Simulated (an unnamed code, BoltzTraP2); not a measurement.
**Strain and the band edges of Cu3SeBr (invented, started as antiperovskite)**

What does a small strain do to the gap and valleys of Cu3SeBr (invented, started as antiperovskite)? The cell was relaxed beforehand at this level; its volume lies 44.7 % under that of the starting entry.

Program: the unnamed code. Level of theory: DFT LDA, scalar-relativistic, plane waves, PAW. Results are calculated unless marked as measured.

## (1) Starting point

It takes space group Pm-3m (No. 221, cubic). The conventional cell has a = 4.515 Å, b = 4.515 Å, c = 4.515 Å, α = 90.00°, β = 90.00°, γ = 90.00°. Br has 12 Cu at 3.19 Å nearest. Nearest to Se lie 6 Cu at 2.26 Å. Cu has 2 Se at 2.26 Å and 8 Cu at 3.19 Å and 4 Br at 3.19 Å nearest. Farther neighbours and most contacts between anions are not listed.

Structure file:

```cif
data_structure
_symmetry_space_group_name_H-M 'P 1'
_symmetry_Int_Tables_number 1
_cell_length_a 4.5151
_cell_length_b 4.5151
_cell_length_c 4.5151
_cell_angle_alpha 90.000
_cell_angle_beta 90.000
_cell_angle_gamma 90.000
_cell_volume 92.04
loop_
_atom_site_label
_atom_site_type_symbol
_atom_site_fract_x
_atom_site_fract_y
_atom_site_fract_z
_atom_site_occupancy
Br1 Br 0.00000 0.00000 0.00000 1
Se2 Se 0.50000 0.50000 0.50000 1
Cu3 Cu 0.50000 0.50000 0.00000 1
Cu4 Cu 0.50000 0.00000 0.50000 1
Cu5 Cu 0.00000 0.50000 0.50000 1
```

## (2) Tighter thresholds

The runs that follow take small differences, which need a base closer to rest than an ordinary relaxation gives.

Input file input.yaml:

```yaml
crystal:
  lattice:
    - [4.515062427, 0.0, 0.0]
    - [0.0, 4.515062427, 0.0]
    - [0.0, 0.0, 4.515062427]
  atoms:
    - { symbol: Br, position: [0.0, 0.0, 0.0] }
    - { symbol: Se, position: [0.5, 0.5, 0.5] }
    - { symbol: Cu, position: [0.5, 0.5, 0.0] }
    - { symbol: Cu, position: [0.5, 0.0, 0.5] }
    - { symbol: Cu, position: [0.0, 0.5, 0.5] }
kpoints:
  mp_grid: { grid: [6, 6, 6] }
hamiltonian:
  xc: lda
scf:
  occupations: { method: fixed }
output:
  forces: true
  stress: true
  eigenvalues: true
relax:
  adjacent_minimum: "off"
  f_tol: 0.001
  max_steps: 60
  cell: { stress_tol: 0.01 }
```

On the command line:

```bash
> dft run input.yaml --threads 4 --pin off --max-ram 9216MiB --backend cpu --events-out ev --progress --plain --runs-dir out
```

Numbers of over 12 decimals in the logs are rounded to 6 here.

Log:

```text
Engine: dft, x86_64-unknown-linux-gnu
Pseudopotentials: kind: paw
Pseudopotential: Br, paw, valence charge 7, recommended cutoff 420 eV (normal), Br.paw
Pseudopotential: Se, paw, valence charge 16, recommended cutoff 420 eV (normal), Se.paw
Pseudopotential: Cu, paw, valence charge 19, recommended cutoff 420 eV (normal), Cu.paw
Functional definition: SPW92
  exchange = slater_x
[...]
cell:  # Å, volume = 92.0431 Å³
    - [4.515062427, 0.0, 0.0]
    - [0.0, 4.515062427, 0.0]
    - [0.0, 0.0, 4.515062427]
  atoms:
    - { symbol: Br, position: [0.0, 0.0, 0.0] }
    - { symbol: Se, position: [0.5, 0.5, 0.5] }
    - { symbol: Cu, position: [0.5, 0.5, 0.0] }
    - { symbol: Cu, position: [0.5, 0.0, 0.5] }
    - { symbol: Cu, position: [0.0, 0.5, 0.5] }
[key lines of the parts left out:]
SCF converged after 7 iterations
Free energy (F): -27743.093142 eV
Fermi energy:    9.469454 eV
P = ⅓ Tr σ = 0.0022 GPa (0.022 kbar)
```

Wall time 1.3 s (4 threads of AMD EPYC 9R45, shared host); peak memory 0.5 GiB.

Little changed from the start: no atom moved by 0.005 Å and no cell edge by 0.1 %.

This step gave:

```
free energy                         : -27743.0931 eV
pressure                            : 0.002249 GPa
energy per atom                     : -5548.6186 eV
volume per atom                     : 18.41 Å³
VBM k                               : 0, -0.5, -0.5
CBM k                               : 0, -0.5, -0.5
gap on the ground-state mesh        : 1.057 eV
direct gap on the ground-state mesh : 1.057 eV
```

## (3) Effective masses

The curvature is taken from levels at small steps around each extremum, in 13 directions and at two step lengths.

input.yaml, the sections that differ from step 2:

```yaml
scf:
  occupations: { method: gaussian, width: 0.01 }
  n_extra_bands: 11
output:
  eigenvalues: true
  eigenstates:
    kpoints:
      - [0.0, -0.5, -0.5]
      - [0.005748756, -0.5, -0.5]
      - [0.0, -0.494251244, -0.5]
      - [0.0, -0.5, -0.494251244]
      - [0.004064984, -0.495935016, -0.5]
      - [0.004064984, -0.504064984, -0.5]
      - [0.004064984, -0.5, -0.495935016]
      - [0.004064984, -0.5, -0.504064984]
      [... 151 more points cut here ...]
checkpoint:
  read: start.run
  write: ck
  compress: false
  write_wavefunctions: false
  write_every: 100000
# crystal, kpoints, hamiltonian: as in step 2
# relax: removed
```

Log:

```text
[...]
Crystal: 5 atoms, lattice volume = 92.043 Å³
Basis set: ecut = 420 eV, 1791 PW (Γ)
Bands: 51, of which v1, the nominal top of the filled ones, is band 40 counted from 1 (39 counted from 0)
Symmetry: 48 space group operations
[...]
k-points: 20 of 216
[...]
--- Band table (eV; the first three rows and the last of 20) ---
  k-point 0: bands = [... 36 lower, 7.8635, 7.8635, 7.8635, 8.0563, 10.8036, 11.0470, 11.0470, 17.3456, ... 7 higher]
  k-point 1: bands = [... 36 lower, 8.0236, 8.0313, 8.0313, 8.0833, 11.1422, 11.3015, 11.7765, 16.0184, ... 7 higher]
  k-point 2: bands = [... 36 lower, 8.0496, 8.3131, 8.3131, 8.3609, 11.4037, 12.1779, 13.7338, 14.5497, ... 7 higher]
  k-point 19: bands = [... 36 lower, 7.9453, 8.7731, 8.7731, 8.7731, 13.8511, 13.8511, 13.8511, 16.3432, ... 7 higher]
[key lines of the parts left out:]
SCF converged after 3 iterations
Free energy (F): -27743.093142 eV
Fermi energy:    9.998037 eV
```

It took 2.8 s on 4 threads; peak memory 0.66 GiB.

This step gave:

- gap: 1.057 eV
- least direct gap at the extrema: 1.057 eV

Principal masses from central differences at 0.008 and 0.03 1/Å; none where several bands meet, where no mass tensor could be fitted or where the gap at the point is too small for a parabola. Band extrema:

```tsv
band	point	k1	k2	k3	valleys in the zone	degeneracy	E - E_VBM (eV)	direct gap there (eV)	m1 (m_e)	m2 (m_e)	m3 (m_e)	DOS mass of one valley (m_e)	conductivity mass (m_e)	non-parabolicity (1/eV)
conduction	M	0	-0.5	-0.5	3	1	1.057	1.057	0.151	0.491	0.491	0.331	0.281	-
conduction	Γ	0	0	0	1	1	1.334	2.747	0.285	0.285	0.285	0.285	0.285	-
valence	M	0	-0.5	-0.5	3	2	0	1.057	-	-	-	-	-	-
```

The refined gap is 1.057 eV, within a few meV of the value on the ground-state mesh.

## (4) Strained cell: uniform, +0.5 %

Uniform scaling of the cell gives the volume potentials and the stiffness against it.

The cell differs from the one that the last finished run ended in (a 4.515 → 4.538 Å, b 4.515 → 4.538 Å, c 4.515 → 4.538 Å).

Input file input.yaml:

```yaml
crystal:
  lattice:
    - [4.5376377391, 0.0, 0.0]
    - [0.0, 4.5376377391, 0.0]
    - [0.0, 0.0, 4.5376377391]
  atoms:
    - { symbol: Br, position: [0.0, 0.0, 0.0] }
    - { symbol: Se, position: [0.5, 0.5, 0.5] }
    - { symbol: Cu, position: [0.5, 0.5, 0.0] }
    - { symbol: Cu, position: [0.5, 0.0, 0.5] }
    - { symbol: Cu, position: [0.0, 0.5, 0.5] }
kpoints:
  mp_grid: { grid: [6, 6, 6] }
hamiltonian:
  xc: lda
scf:
  occupations: { method: gaussian, width: 0.01 }
  n_extra_bands: 8
output:
  forces: true
  stress: true
  eigenvalues: true
  eigenstates:
    kpoints:
      - [0.0, 0.5, 0.5]
      - [0.5, 0.0, 0.5]
      - [0.5, 0.5, 0.0]
      - [0.0, 0.0, 0.0]
      - [0.0, 0.5, 0.5]
      - [0.5, 0.0, 0.5]
      - [0.5, 0.5, 0.0]
  write_potential: true
  volumetric_format: npy
```

Log:

```text
[...]
Crystal: 5 atoms, lattice volume = 93.431 Å³
Basis set: ecut = 420 eV, 1839 PW (Γ)
Bands: 48, of which v1, the nominal top of the filled ones, is band 40 counted from 1 (39 counted from 0)
Symmetry: 48 space group operations
[...]
k-points: 20 of 216
[...]
k-point 0: bands = [... 36 lower, 7.6625, 7.6625, 7.6625, 7.8504, 10.4996, 10.8029, 10.8029, 17.0820, ... 4 higher]
  k-point 1: bands = [... 36 lower, 7.8187, 7.8221, 7.8221, 7.8688, 10.8962, 11.0106, 11.5086, 15.7700, ... 4 higher]
  k-point 2: bands = [... 36 lower, 7.8425, 8.0976, 8.0976, 8.1382, 11.1510, 11.8769, 13.4442, 14.3221, ... 4 higher]
  k-point 19: bands = [... 36 lower, 7.7423, 8.5518, 8.5518, 8.5518, 13.5882, 13.5882, 13.5882, 16.0208, ... 4 higher]
[key lines of the parts left out:]
SCF converged after 9 iterations
Free energy (F): -27743.088194 eV
Fermi energy:    9.751412 eV
P = ⅓ Tr σ = -1.1322 GPa (-11.322 kbar)
```

The job ended after 0.88 s (4 threads; peak memory 0.49 GiB; 2.9 s of CPU time).

From the run's Fermi level; bands 1 to 40 are filled. Levels at the listed points:

```tsv
k1	k2	k3	band 38 (eV)	band 39 (eV)	band 40 (eV)	band 41 (eV)	band 42 (eV)	band 43 (eV)
0	0.5	0.5	-1.246	-0.5247	-0.5247	0.5246	0.8745	3.941
0.5	0	0.5	-1.246	-0.5247	-0.5247	0.5246	0.8745	3.941
0.5	0.5	0	-1.246	-0.5247	-0.5247	0.5246	0.8745	3.941
0	0	0	-2.089	-2.089	-1.901	0.7482	1.052	1.052
0	0.5	0.5	-1.246	-0.5247	-0.5247	0.5246	0.8745	3.941
0.5	0	0.5	-1.246	-0.5247	-0.5247	0.5246	0.8745	3.941
0.5	0.5	0	-1.246	-0.5247	-0.5247	0.5246	0.8745	3.941
```

The pressure is -1.13 GPa.

The run ends at a pressure of -1.13 GPa.

## (5) Strained cell: uniform, -0.5 %

The same strain reversed: the difference of the two runs gives the linear term.

The cell differs from the one that the last finished run ended in (a 4.538 → 4.492 Å, b 4.538 → 4.492 Å, c 4.538 → 4.492 Å).

Edit input.yaml of step 4 so:

```diff
@@ -2,5 +2,5 @@
   lattice:
-    - [4.5376377391, 0.0, 0.0]
-    - [0.0, 4.5376377391, 0.0]
-    - [0.0, 0.0, 4.5376377391]
+    - [4.4924871149, 0.0, 0.0]
+    - [0.0, 4.4924871149, 0.0]
+    - [0.0, 0.0, 4.4924871149]
   atoms:
```

Log:

```text
[...]
Crystal: 5 atoms, lattice volume = 90.669 Å³
Basis set: ecut = 420 eV, 1791 PW (Γ)
Bands: 48, of which v1, the nominal top of the filled ones, is band 40 counted from 1 (39 counted from 0)
Symmetry: 48 space group operations
[...]
k-points: 20 of 216
[...]
k-point 0: bands = [... 36 lower, 8.0683, 8.0683, 8.0683, 8.2660, 11.1146, 11.2959, 11.2959, 17.6141, ... 4 higher]
  k-point 1: bands = [... 36 lower, 8.2324, 8.2448, 8.2448, 8.3022, 11.3928, 11.5957, 12.0529, 16.2717, ... 4 higher]
  k-point 2: bands = [... 36 lower, 8.2607, 8.5329, 8.5329, 8.5883, 11.6611, 12.4847, 14.0295, 14.7820, ... 4 higher]
  k-point 19: bands = [... 36 lower, 8.1520, 8.9989, 8.9989, 8.9989, 14.1197, 14.1197, 14.1197, 16.6715, ... 4 higher]
[key lines of the parts left out:]
SCF converged after 9 iterations
Free energy (F): -27743.087951 eV
Fermi energy:    10.249745 eV
P = ⅓ Tr σ = 1.2286 GPa (12.286 kbar)
```

Wall time 0.92 s (4 threads); peak memory 0.49 GiB; 3 s of CPU time.

From the run's Fermi level; bands 1 to 40 are filled. Levels at the listed points:

```tsv
k1	k2	k3	band 38 (eV)	band 39 (eV)	band 40 (eV)	band 41 (eV)	band 42 (eV)	band 43 (eV)
0	0.5	0.5	-1.29	-0.5324	-0.5324	0.5324	0.7811	3.893
0.5	0	0.5	-1.29	-0.5324	-0.5324	0.5324	0.7811	3.893
0.5	0.5	0	-1.29	-0.5324	-0.5324	0.5324	0.7811	3.893
0	0	0	-2.182	-2.182	-1.984	0.8648	1.046	1.046
0	0.5	0.5	-1.29	-0.5324	-0.5324	0.5324	0.7811	3.893
0.5	0	0.5	-1.29	-0.5324	-0.5324	0.5324	0.7811	3.893
0.5	0.5	0	-1.29	-0.5324	-0.5324	0.5324	0.7811	3.893
```

The pressure is 1.23 GPa.

The run ends at a pressure of 1.23 GPa.

## (6) Strained cell: along z, +0.5 %

A stretch along z lowers the symmetry: it can split degenerate edges and shift valleys on the z axis against those on x and y.

The cell differs from the one that the last finished run ended in (a 4.492 → 4.515 Å, b 4.492 → 4.515 Å, c 4.492 → 4.538 Å).

Edit input.yaml of step 5 so:

```diff
@@ -2,5 +2,5 @@
   lattice:
-    - [4.4924871149, 0.0, 0.0]
-    - [0.0, 4.4924871149, 0.0]
-    - [0.0, 0.0, 4.4924871149]
+    - [4.515062427, 0.0, 0.0]
+    - [0.0, 4.515062427, 0.0]
+    - [0.0, 0.0, 4.5376377391]
   atoms:
```

Log:

```text
[...]
Crystal: 5 atoms, lattice volume = 92.503 Å³
Basis set: ecut = 420 eV, 1823 PW (Γ)
Bands: 48, of which v1, the nominal top of the filled ones, is band 40 counted from 1 (39 counted from 0)
Symmetry: 16 space group operations
[...]
k-points: 40 of 216
[...]
k-point 0: bands = [... 36 lower, 7.7872, 7.8010, 7.8010, 7.9874, 10.7011, 10.9452, 10.9862, 17.2432, ... 4 higher]
  k-point 1: bands = [... 36 lower, 7.9543, 7.9545, 7.9545, 8.0056, 11.0795, 11.2055, 11.6523, 15.9308, ... 4 higher]
  k-point 2: bands = [... 36 lower, 7.9847, 8.2296, 8.2296, 8.2821, 11.3347, 12.0737, 13.5931, 14.4830, ... 4 higher]
  k-point 39: bands = [... 36 lower, 7.8841, 8.6988, 8.6988, 8.6995, 13.7247, 13.7819, 13.7819, 16.1737, ... 4 higher]
[key lines of the parts left out:]
SCF converged after 10 iterations
Free energy (F): -27743.092114 eV
Fermi energy:    9.910922 eV
P = ⅓ Tr σ = -0.3822 GPa (-3.822 kbar)
```

Wall time 1.4 s (4 threads); peak memory 0.52 GiB; 4.7 s of CPU time.

From the run's Fermi level; bands 1 to 40 are filled. Levels at the listed points:

```tsv
k1	k2	k3	band 38 (eV)	band 39 (eV)	band 40 (eV)	band 41 (eV)	band 42 (eV)	band 43 (eV)
0	0.5	0.5	-1.251	-0.5304	-0.5057	0.545	0.8601	3.941
0.5	0	0.5	-1.251	-0.5304	-0.5057	0.545	0.8601	3.941
0.5	0.5	0	-1.264	-0.5326	-0.5326	0.5056	0.8244	3.903
0	0	0	-2.11	-2.11	-1.923	0.7902	1.034	1.075
0	0.5	0.5	-1.251	-0.5304	-0.5057	0.545	0.8601	3.941
0.5	0	0.5	-1.251	-0.5304	-0.5057	0.545	0.8601	3.941
0.5	0.5	0	-1.264	-0.5326	-0.5326	0.5056	0.8244	3.903
```

At this level the gap is 1.01 eV on the k-mesh of the self-consistent run, which can miss the band edges.

## (7) Strained cell: along z, -0.5 %

The opposite sign, so that central differences cancel the even orders.

The cell differs from the one that the last finished run ended in (c 4.538 → 4.492 Å).

Edit input.yaml of step 6 so:

```diff
@@ -4,3 +4,3 @@
     - [0.0, 4.515062427, 0.0]
-    - [0.0, 0.0, 4.5376377391]
+    - [0.0, 0.0, 4.4924871149]
   atoms:
```

Log:

```text
[...]
Crystal: 5 atoms, lattice volume = 91.583 Å³
Basis set: ecut = 420 eV, 1791 PW (Γ)
Bands: 48, of which v1, the nominal top of the filled ones, is band 40 counted from 1 (39 counted from 0)
Symmetry: 16 space group operations
[...]
k-points: 40 of 216
[...]
k-point 0: bands = [... 36 lower, 7.9274, 7.9274, 7.9406, 8.1261, 10.9062, 11.1084, 11.1518, 17.4277, ... 4 higher]
  k-point 1: bands = [... 36 lower, 8.0940, 8.1093, 8.1093, 8.1619, 11.2053, 11.3986, 11.9028, 16.1073, ... 4 higher]
  k-point 2: bands = [... 36 lower, 8.1155, 8.3975, 8.3975, 8.4406, 11.4733, 12.2831, 13.8761, 14.6175, ... 4 higher]
  k-point 39: bands = [... 36 lower, 8.0174, 8.8478, 8.8484, 8.8484, 13.9207, 13.9207, 13.9786, 16.4212, ... 4 higher]
[key lines of the parts left out:]
SCF converged after 9 iterations
Free energy (F): -27743.092063 eV
Fermi energy:    10.079716 eV
P = ⅓ Tr σ = 0.4041 GPa (4.041 kbar)
```

Wall time 1.4 s (4 threads); peak memory 0.53 GiB.

From the run's Fermi level; bands 1 to 40 are filled. Levels at the listed points:

```tsv
k1	k2	k3	band 38 (eV)	band 39 (eV)	band 40 (eV)	band 41 (eV)	band 42 (eV)	band 43 (eV)
0	0.5	0.5	-1.278	-0.5455	-0.5206	0.5182	0.8023	3.895
0.5	0	0.5	-1.278	-0.5455	-0.5206	0.5182	0.8023	3.895
0.5	0.5	0	-1.264	-0.5182	-0.5182	0.559	0.8386	3.939
0	0	0	-2.152	-2.139	-1.954	0.8265	1.029	1.072
0	0.5	0.5	-1.278	-0.5455	-0.5206	0.5182	0.8023	3.895
0.5	0	0.5	-1.278	-0.5455	-0.5206	0.5182	0.8023	3.895
0.5	0.5	0	-1.264	-0.5182	-0.5182	0.559	0.8386	3.939
```

The run ends at a pressure of 0.40 GPa.

## (8) Strained cell: shear along [111], +0.5 %

A shear along [111] gives the trigonal potential and C44.

The cell differs from the one that the last finished run ended in (c 4.492 → 4.515 Å, α 90.0 → 89.4°, β 90.0 → 89.4°, γ 90.0 → 89.4°).

Edit input.yaml of step 7 so:

```diff
@@ -2,5 +2,5 @@
   lattice:
-    - [4.515062427, 0.0, 0.0]
-    - [0.0, 4.515062427, 0.0]
-    - [0.0, 0.0, 4.4924871149]
+    - [4.515062427, 0.0225753121, 0.0225753121]
+    - [0.0225753121, 4.515062427, 0.0225753121]
+    - [0.0225753121, 0.0225753121, 4.515062427]
   atoms:
```

Log:

```text
[...]
Crystal: 5 atoms, lattice volume = 92.036 Å³
Basis set: ecut = 420 eV, 1803 PW (Γ)
Bands: 48, of which v1, the nominal top of the filled ones, is band 40 counted from 1 (39 counted from 0)
Symmetry: 12 space group operations
[...]
k-points: 32 of 216
[...]
k-point 0: bands = [... 36 lower, 7.8632, 7.8632, 7.8664, 8.0575, 10.8041, 11.0491, 11.0491, 17.2813, ... 4 higher]
  k-point 1: bands = [... 36 lower, 8.0232, 8.0248, 8.0367, 8.0892, 11.1444, 11.3024, 11.7779, 16.0067, ... 4 higher]
  k-point 2: bands = [... 36 lower, 8.0538, 8.3092, 8.3125, 8.3679, 11.4064, 12.1781, 13.7344, 14.5510, ... 4 higher]
  k-point 31: bands = [... 36 lower, 7.9572, 8.7339, 8.7944, 8.7944, 13.7514, 13.9031, 13.9031, 16.2784, ... 4 higher]
[key lines of the parts left out:]
SCF converged after 9 iterations
Free energy (F): -27743.093352 eV
Fermi energy:    10.000621 eV
P = ⅓ Tr σ = 0.0048 GPa (0.048 kbar)
```

It took 1.2 s on 4 threads; peak memory 0.51 GiB.

[end of part 1 of 2]

[Launcher and loader lines and one remark on files are left out of these logs.]

[Logs are printed without paths, hosts, clocks, repeated set-up lines and the standing remarks that a program may print on its own settings, such as how far it seeks lower states.]

[Hosts, paths, dates, database ids (printed as entryN), source tags and the programs' standing remarks are cut or masked in the printed files.]
